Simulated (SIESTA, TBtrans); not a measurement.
**Transport through 13 atomic layers of Ge(001), Ge-terminated, between Pd(100) leads (relaxed at zero bias, lead layers held)**

A study of how the conductance of 13 atomic layers of Ge(001), Ge-terminated, between Pd(100) leads (relaxed at zero bias, lead layers held) changes with the level of theory. The current runs along the third cell vector; the first and last atoms are layers of the leads.

Main program and level: SIESTA 5.4.2 and TBtrans 5.4.2; PBE, numerical atomic orbitals (DZP), PseudoDojo norm-conserving files converted to PSML; other levels are named step by step, in the first sound run; inputs show where later runs differ.

In doubt: a PseudoDojo file used here is known to give poor structures and forces, which bears on pressures, cells, forces and phonons.

## (1) Set-up

The cell holds 39 atoms: 26 Pd and 13 Ge. Its edges and angles: a = 3.940 Å, b = 3.940 Å, c = 45.032 Å, α = 90.0°, β = 90.0°, γ = 90.0°. Regions: left electrode layer, 8 atoms (8 Pd); scattering region, 23 atoms (10 Pd and 13 Ge); right electrode layer, 8 atoms (8 Pd). The structure's axis is c.

## (2) Relaxing the channel

Contact distances set the coupling to the leads, so they are relaxed before any transport step; the lead layers are held so that they stay copies of the electrode cell.

The input, RELAX.fdf:

```
SystemLabel RELAX
NumberOfAtoms 39
NumberOfSpecies 2
%block ChemicalSpeciesLabel
  1 46 Pd
  2 32 Ge
%endblock ChemicalSpeciesLabel
LatticeConstant 1.0 Ang
%block LatticeVectors
  3.940000 0.000000 0.000000
  0.000000 3.940000 0.000000
  0.000000 0.000000 45.032038
%endblock LatticeVectors
AtomicCoordinatesFormat Ang
%block AtomicCoordinatesAndAtomicSpecies
  0.000000 0.000000 0.985000 1
  1.970000 1.970000 0.985000 1
  1.970000 0.000000 2.955000 1
  0.000000 1.970000 2.955000 1
  0.000000 0.000000 4.925000 1
  1.970000 1.970000 4.925000 1
  1.970000 0.000000 6.895000 1
  0.000000 1.970000 6.895000 1
  0.000000 0.000000 8.865000 1
  1.970000 1.970000 8.865000 1
  1.970000 0.000000 10.835000 1
  0.000000 1.970000 10.835000 1
  0.000000 0.000000 12.637221 2
  1.970000 0.000000 14.119521 2
  1.970000 1.970000 15.601820 2
  0.000000 1.970000 17.084120 2
  0.000000 0.000000 18.566420 2
  1.970000 0.000000 20.048719 2
  1.970000 1.970000 21.531019 2
  0.000000 1.970000 23.013319 2
  0.000000 0.000000 24.495618 2
  1.970000 0.000000 25.977918 2
  1.970000 1.970000 27.460218 2
  0.000000 1.970000 28.942517 2
  0.000000 0.000000 30.424817 2
  1.970000 0.000000 32.227038 1
  0.000000 1.970000 32.227038 1
  0.000000 0.000000 34.197038 1
  1.970000 1.970000 34.197038 1
  1.970000 0.000000 36.167038 1
  0.000000 1.970000 36.167038 1
  0.000000 0.000000 38.137038 1
  1.970000 1.970000 38.137038 1
  1.970000 0.000000 40.107038 1
  0.000000 1.970000 40.107038 1
  0.000000 0.000000 42.077038 1
  1.970000 1.970000 42.077038 1
  1.970000 0.000000 44.047038 1
  0.000000 1.970000 44.047038 1
%endblock AtomicCoordinatesAndAtomicSpecies
XC.Functional GGA
XC.Authors PBE
PAO.BasisSize DZP
PAO.EnergyShift 0.01 Ry
PAO.SplitNorm 0.15
Mesh.Cutoff 200 Ry
ElectronicTemperature 1200 K
Spin non-polarized
MaxSCFIterations 70
SCF.MustConverge true
SCF.DM.Tolerance 0.001
SCF.H.Tolerance 0.01 eV
SCF.Mixer.Method Pulay
SCF.Mixer.Weight 0.06
SCF.Mixer.History 8
WriteMullikenPop 1
%block kgrid.MonkhorstPack
  4 0 0 0.0
  0 4 0 0.0
  0 0 1 0.0
%endblock kgrid.MonkhorstPack
Diag.ParallelOverK true
MD.TypeOfRun Broyden
MD.Steps 14
MD.MaxForceTol 0.1 eV/Ang
MD.MaxDispl 0.15 Ang
Geometry.Must.Converge false
WriteForces true
WriteMDXmol true
%block Geometry.Constraints
  atom [1 -- 8]
  atom [32 -- 39]
%endblock Geometry.Constraints
```

The run is started by

```bash
OMP_NUM_THREADS=1 mpirun -n 4 siesta RELAX.fdf > relax.out
```

What it wrote:

```text
[set-up: chosen lines alone; mixer, timer, moment and ruler lines and repeats of a warning are left out throughout]
                           *  WELCOME TO SIESTA  *
reinit: Reading from file RELAX.fdf
reinit: System Label: RELAX
Semicore shell(s) with  8 electrons included in the valence for Pd
Semicore shell(s) with 10 electrons included in the valence for Ge
%block PAO.Basis                 # Define Basis set
# WARNING: This information might be incomplete!
Pd                    5                    # Species label, number of l-shells
 n=4   0   1                         # n, l, Nzeta
   2.568
   1.000
 n=5   0   2                         # n, l, Nzeta
   7.504      5.540
   1.000      1.000
 n=4   1   1                         # n, l, Nzeta
   2.914
   1.000
 n=5   1   1                         # n, l, Nzeta
   7.504
   1.000
 n=4   2   2                         # n, l, Nzeta
   4.908      3.224
   1.000      1.000
Ge                    4                    # Species label, number of l-shells
 n=4   0   2                         # n, l, Nzeta
   5.264      3.748
   1.000      1.000
 n=4   1   2                         # n, l, Nzeta
   6.996      5.083
   1.000      1.000
 n=3   2   1                         # n, l, Nzeta
   2.782
   1.000
 n=4   2   1                         # n, l, Nzeta
   6.996
   1.000
%endblock PAO.Basis
siesta: System type = bulk
initatomlists: Number of atoms, orbitals, and projectors:     39   728   702
redata: Spin configuration                          = none
redata: Mesh Cutoff                                 =   200.0000 Ry
redata: Max. number of SCF Iter                     =       70
Total number of electrons:   650.000000
siesta: k-grid: Number of k-points = 11
  [ 1 -- 8 ]
  [ 32 -- 39 ]
                        Begin Broyden opt. move =      0
Attempting to read DM from file... Failed...
InitMesh: MESH = 36 x 36 x 384 = 497664
InitMesh: Mesh cutoff (required, used) =   200.000   200.965 Ry
[...]
iscf     Eharris(eV)        E_KS(eV)     FreeEng(eV)     dDmax    Ef(eV) dHmax(eV)
   scf:    1  -126237.947466  -127055.917374  -127057.469815  0.916381 -4.713720136.445909
   scf:    2   348547.128695    26701.838244    26700.391412  1.926604 -0.589085**********
   scf:    3  -109406.954654  -126510.436672  -126511.737147  1.896027 -4.023596217.035344
   scf:    4  -127577.763811  -127347.075391  -127348.690722  0.238610 -4.522803 66.951122
   scf:    5  -127377.984699  -127365.864034  -127367.498463  0.040544 -4.535715 53.513616
   scf:    6  -127419.507249  -127405.361449  -127407.000477  0.049992 -4.522058 19.532755
   scf:    7  -127405.797050  -127406.004681  -127407.643782  0.004951 -4.522364 19.015902
   scf:    8  -127241.464758  -127353.925066  -127355.536980  0.100049 -4.566078 58.905597
   scf:    9  -127403.761380  -127381.604224  -127383.228895  0.034253 -4.580334 39.265675
   scf:   10  -127421.364864  -127410.268095  -127411.904361  0.031900 -4.576501  6.760962
   scf:   11  -127347.464375  -127394.024371  -127395.628970  0.073515 -4.657257 38.459341
   scf:   12  -127406.107962  -127412.517436  -127414.129872  0.056196 -4.667008  5.409152
[... 120 or more further cycles, with the geometry moves between them ...]
   scf:    7  -127413.134786  -127413.378490  -127414.909358  0.004052 -4.719833  4.411662
   scf:    8  -127413.562708  -127413.480577  -127415.011462  0.001624 -4.720204  3.458820
   scf:    9  -127413.705923  -127413.622938  -127415.153882  0.002113 -4.722011  1.373905
   scf:   10  -127413.548421  -127413.633896  -127415.165841  0.002395 -4.723061  1.135031
   scf:   11  -127413.651088  -127413.652840  -127415.184562  0.001080 -4.722335  0.086236
   scf:   12  -127413.652864  -127413.652928  -127415.184666  0.000160 -4.722270  0.083329
   scf:   13  -127413.652945  -127413.652958  -127415.184779  0.000281 -4.722153  0.034157
   scf:   14  -127413.652820  -127413.652893  -127415.184809  0.000199 -4.721997  0.023840
   scf:   15  -127413.652819  -127413.652862  -127415.184814  0.000107 -4.721946  0.021165
   scf:   16  -127413.652855  -127413.652861  -127415.184821  0.000026 -4.721937  0.013643
   scf:   17  -127413.652850  -127413.652856  -127415.184822  0.000052 -4.721934  0.013842
   scf:   18  -127413.652859  -127413.652859  -127415.184826  0.000018 -4.721947  0.003725
SCF Convergence by DM+H criterion
max |DM_out - DM_in|         :     0.0000177238
max |H_out - H_in|      (eV) :     0.0037250070
SCF cycle converged after 18 iterations
[...]
siesta: E_KS(eV) =          -127413.6529
[...]
Max    0.063717    constrained
[...]
outcoor: Relaxed atomic coordinates (Ang):
[...]
siesta: Final energy (eV):
siesta:  Band Struct. =  -19348.172587
siesta:       Kinetic =   55869.982054
siesta:       Hartree =  239766.836112
siesta:         Edftu =       0.000000
siesta:       Eso     =       0.000000
siesta:    Ext. field =       0.000000
siesta:         Exch. =  -21430.066418
siesta:         Corr. =   -1255.380422
siesta:     Bulk bias =       0.000000
siesta:   Exch.-corr. =  -22685.446840
siesta:  Ion-electron = -537225.506306
siesta:       Ion-ion =  136860.482121
siesta:       Ekinion =       0.000000
siesta: D3 dispersion =       0.000000
siesta:         Total = -127413.652859
siesta:         Fermi =      -4.721947
[...]
WARNING: BASIS_ENTHALPY and BASIS_HARRIS_ENTHALPY files are deprecated. They will be removed in future releases.
[...]
Job completed
Job completed
```

Run time: 14 min. Hardware: 4 MPI ranks of Arm Neoverse V2, shared host; peak memory 1.4 GiB.

Relaxation path:

| step | energy less that of the first step (eV) |
| --- | --- |
| 1 | 0.0000 |
| 2 | -0.2151 |
| 3 | -0.5640 |
| 4 | -0.5633 |
| 5 | -0.5848 |
| 6 | -0.5810 |

The atoms that moved most (Å):

| atom | dx | dy | dz | length |
| --- | --- | --- | --- | --- |
| Ge25 | 0.000 | 0.000 | 0.196 | 0.196 |
| Ge13 | 0.000 | 0.000 | -0.196 | 0.196 |
| Pd12 | 0.000 | 0.000 | 0.078 | 0.078 |
| Pd26 | 0.000 | 0.000 | -0.077 | 0.077 |
| Ge22 | 0.000 | 0.000 | -0.031 | 0.031 |
| Ge16 | 0.000 | 0.000 | 0.030 | 0.030 |
| Pd9 | 0.000 | 0.000 | 0.017 | 0.017 |
| Pd28 | 0.000 | 0.000 | -0.015 | 0.015 |

The relaxed structure:

```xyz
39
Lattice="3.9400 0.0000 0.0000 0.0000 3.9400 0.0000 0.0000 0.0000 45.0320" Properties=species:S:1:pos:R:3 pbc="T T T"
Pd    0.0000    0.0000    0.9850
Pd    1.9700    1.9700    0.9850
Pd    1.9700    0.0000    2.9550
Pd    0.0000    1.9700    2.9550
Pd    0.0000    0.0000    4.9250
Pd    1.9700    1.9700    4.9250
Pd    1.9700    0.0000    6.8950
Pd    0.0000    1.9700    6.8950
Pd    0.0000    0.0000    8.8817
Pd    1.9700    1.9700    8.8628
Pd    1.9700    0.0000   10.8318
Pd    0.0000    1.9700   10.9131
Ge    0.0000    0.0000   12.4414
Ge    1.9700    0.0000   14.1316
Ge    1.9700    1.9700   15.6102
Ge    0.0000    1.9700   17.1144
Ge    0.0000    0.0000   18.5793
Ge    1.9700    0.0000   20.0584
Ge    1.9700    1.9700   21.5305
Ge    0.0000    1.9700   23.0029
Ge    0.0000    0.0000   24.4828
Ge    1.9700    0.0000   25.9473
Ge    1.9700    1.9700   27.4527
Ge    0.0000    1.9700   28.9325
Ge    0.0000    0.0000   30.6212
Pd    1.9700    0.0000   32.1504
Pd    0.0000    1.9700   32.2312
Pd    0.0000    0.0000   34.1821
Pd    1.9700    1.9700   34.2020
Pd    1.9700    0.0000   36.1732
Pd    0.0000    1.9700   36.1570
Pd    0.0000    0.0000   38.1370
Pd    1.9700    1.9700   38.1370
Pd    1.9700    0.0000   40.1070
Pd    0.0000    1.9700   40.1070
Pd    0.0000    0.0000   42.0770
Pd    1.9700    1.9700   42.0770
Pd    1.9700    0.0000   44.0470
Pd    0.0000    1.9700   44.0470
```

Numbers from this step:

```
free energy                            : -127415.1848 eV
Fermi energy                           : -4.722 eV
orbitals                               : 728
largest force component on a free atom : 0.06372 eV/Å
geometry steps                         : 7
```

The path lists 6 of the run's 7 geometries; the energy of the last one is missing from the table. From the first geometry to the last the energy changes by -0.590 eV.

## (3) Bulk run of the lead

This step: PBE, numerical atomic orbitals (DZP), PseudoDojo norm-conserving files converted to PSML; periodic bulk run (SIESTA 5.4.2).

System of this step: principal layer of the lead. The cell holds 8 atoms: 8 Pd. Its edges and angles: a = 3.940 Å, b = 3.940 Å, c = 7.880 Å, α = 90.0°, β = 90.0°, γ = 90.0°. The structure's axis is c.

First the electrode alone: a periodic run of one principal layer, saved for the self-energies. Its Fermi level is the reference for all that follows.

The input, ELEC.fdf:

```
SystemLabel ELEC
NumberOfAtoms 8
NumberOfSpecies 2
%block ChemicalSpeciesLabel
  1 46 Pd
  2 32 Ge
%endblock ChemicalSpeciesLabel
LatticeConstant 1.0 Ang
%block LatticeVectors
  3.940000 0.000000 0.000000
  0.000000 3.940000 0.000000
  0.000000 0.000000 7.880000
%endblock LatticeVectors
AtomicCoordinatesFormat Ang
%block AtomicCoordinatesAndAtomicSpecies
  0.000000 0.000000 0.985000 1
  1.970000 1.970000 0.985000 1
  1.970000 0.000000 2.955000 1
  0.000000 1.970000 2.955000 1
  0.000000 0.000000 4.925000 1
  1.970000 1.970000 4.925000 1
  1.970000 0.000000 6.895000 1
  0.000000 1.970000 6.895000 1
%endblock AtomicCoordinatesAndAtomicSpecies
XC.Functional GGA
XC.Authors PBE
PAO.BasisSize DZP
PAO.EnergyShift 0.01 Ry
PAO.SplitNorm 0.15
Mesh.Cutoff 300 Ry
ElectronicTemperature 300 K
Spin non-polarized
MaxSCFIterations 200
SCF.MustConverge true
SCF.DM.Tolerance 0.0001
SCF.H.Tolerance 0.001 eV
SCF.Mixer.Method Pulay
SCF.Mixer.Weight 0.05
SCF.Mixer.History 10
WriteMullikenPop 1
%block kgrid.MonkhorstPack
  8 0 0 0.0
  0 8 0 0.0
  0 0 12 0.0
%endblock kgrid.MonkhorstPack
Diag.ParallelOverK true
TS.HS.Save true
TS.DE.Save true
```

The run is started by

```bash
OMP_NUM_THREADS=1 mpirun -n 4 siesta ELEC.fdf > periodic.lead.out
```

What it wrote:

```text
[set-up: chosen lines alone; mixer, timer, moment and ruler lines and repeats of a warning are left out throughout]
                           *  WELCOME TO SIESTA  *
reinit: Reading from file ELEC.fdf
reinit: System Label: ELEC
Semicore shell(s) with  8 electrons included in the valence for Pd
Semicore shell(s) with 10 electrons included in the valence for Ge
%block PAO.Basis                 # Define Basis set
# WARNING: This information might be incomplete!
Pd                    5                    # Species label, number of l-shells
 n=4   0   1                         # n, l, Nzeta
   2.568
   1.000
 n=5   0   2                         # n, l, Nzeta
   7.504      5.540
   1.000      1.000
 n=4   1   1                         # n, l, Nzeta
   2.914
   1.000
 n=5   1   1                         # n, l, Nzeta
   7.504
   1.000
 n=4   2   2                         # n, l, Nzeta
   4.908      3.224
   1.000      1.000
Ge                    4                    # Species label, number of l-shells
 n=4   0   2                         # n, l, Nzeta
   5.264      3.748
   1.000      1.000
 n=4   1   2                         # n, l, Nzeta
   6.996      5.083
   1.000      1.000
 n=3   2   1                         # n, l, Nzeta
   2.782
   1.000
 n=4   2   1                         # n, l, Nzeta
   6.996
   1.000
%endblock PAO.Basis
siesta: System type = bulk
initatomlists: Number of atoms, orbitals, and projectors:      8   152   144
redata: Spin configuration                          = none
redata: Mesh Cutoff                                 =   300.0000 Ry
redata: Max. number of SCF Iter                     =      200
Total number of electrons:   144.000000
siesta: k-grid: Number of k-points = 424
Attempting to read DM from file... Failed...
InitMesh: MESH = 48 x 48 x 90 = 207360
InitMesh: Mesh cutoff (required, used) =   300.000   360.524 Ry
[...]
iscf     Eharris(eV)        E_KS(eV)     FreeEng(eV)     dDmax    Ef(eV) dHmax(eV)
   scf:    1   -29450.066745   -29485.292289   -29485.331885  0.466571 -4.824968  2.659064
   scf:    2   -29486.029108   -29485.668582   -29485.708199  0.018758 -4.911695  2.321378
   scf:    3   -29487.309479   -29486.851105   -29486.894308  0.125806 -5.512921  0.027051
   scf:    4   -29486.844147   -29486.848242   -29486.892102  0.005801 -5.543916  0.088212
   scf:    5   -29486.850481   -29486.850116   -29486.894755  0.006351 -5.534620  0.002425
   scf:    6   -29486.848281   -29486.849373   -29486.894194  0.002843 -5.549142  0.050518
   scf:    7   -29486.850560   -29486.850156   -29486.894755  0.002949 -5.534422  0.003205
   scf:    8   -29486.850127   -29486.850142   -29486.894756  0.000171 -5.535401  0.000379
mix: Pulay -- inversion failed, > SVD [rank/size] 4 / 7
   scf:    9   -29486.850152   -29486.850147   -29486.894757  0.000037 -5.535517  0.000171
SCF Convergence by DM+H criterion
max |DM_out - DM_in|         :     0.0000367668
max |H_out - H_in|      (eV) :     0.0001705798
SCF cycle converged after 9 iterations
[...]
siesta: E_KS(eV) =           -29486.8501
[...]
Max    0.006461    constrained
[...]
siesta: Final energy (eV):
siesta:  Band Struct. =   -4726.571936
siesta:       Kinetic =    9874.526635
siesta:       Hartree =    5747.681278
siesta:         Edftu =       0.000000
siesta:       Eso     =       0.000000
siesta:    Ext. field =       0.000000
siesta:         Exch. =   -4340.853594
siesta:         Corr. =    -261.008606
siesta:     Bulk bias =       0.000000
siesta:   Exch.-corr. =   -4601.862201
siesta:  Ion-electron =  -22291.705460
siesta:       Ion-ion =  -18215.490399
siesta:       Ekinion =       0.000000
siesta: D3 dispersion =       0.000000
siesta:         Total =  -29486.850147
siesta:         Fermi =      -5.535517
[...]
WARNING: BASIS_ENTHALPY and BASIS_HARRIS_ENTHALPY files are deprecated. They will be removed in future releases.
[...]
Mulliken Atomic Populations:
Atom #   charge [q] valence [e]  Species
     1     0.000000   18.000000  Pd
     2     0.000000   18.000000  Pd
     3     0.000000   18.000000  Pd
     4     0.000000   18.000000  Pd
     5    -0.000000   18.000000  Pd
     6    -0.000000   18.000000  Pd
     7    -0.000000   18.000000  Pd
     8    -0.000000   18.000000  Pd
--------------------
 Total    -0.000000
[...]
Job completed
Job completed
```

Elapsed: 25 s, on 4 MPI ranks; peak memory 0.85 GiB.

This step gave:

| Quantity | Value |
| --- | --- |
| free energy | -29486.8948 eV |
| Fermi energy | -5.536 eV |
| orbitals | 152 |
| largest coupling past the next principal layer | 0 eV |

SIESTA lists orbital radii in bohr. The longest on the lead's atoms, 7.50 bohr, is 3.97 Å, so two such orbitals overlap up to 7.94 Å; the nearest atoms of layers two apart are 10.05 Å apart. The projectors of the pseudopotentials let the Hamiltonian reach a little farther than the overlap.

The open system couples each principal layer to its neighbours alone. The stored Hamiltonian has no element past the next layer.

(Continued in part 2 of 3.)

[Logs are printed without paths, hosts, clocks, repeated set-up lines and the standing remarks that a program may print on its own settings, such as how far it seeks lower states.]

[Hosts, paths, dates, database ids (printed as entryN), source tags and the programs' standing remarks are cut or masked in the printed files.]

[The hand estimate by Mott's formula is printed only where it lies within 25 % of the full integral.]
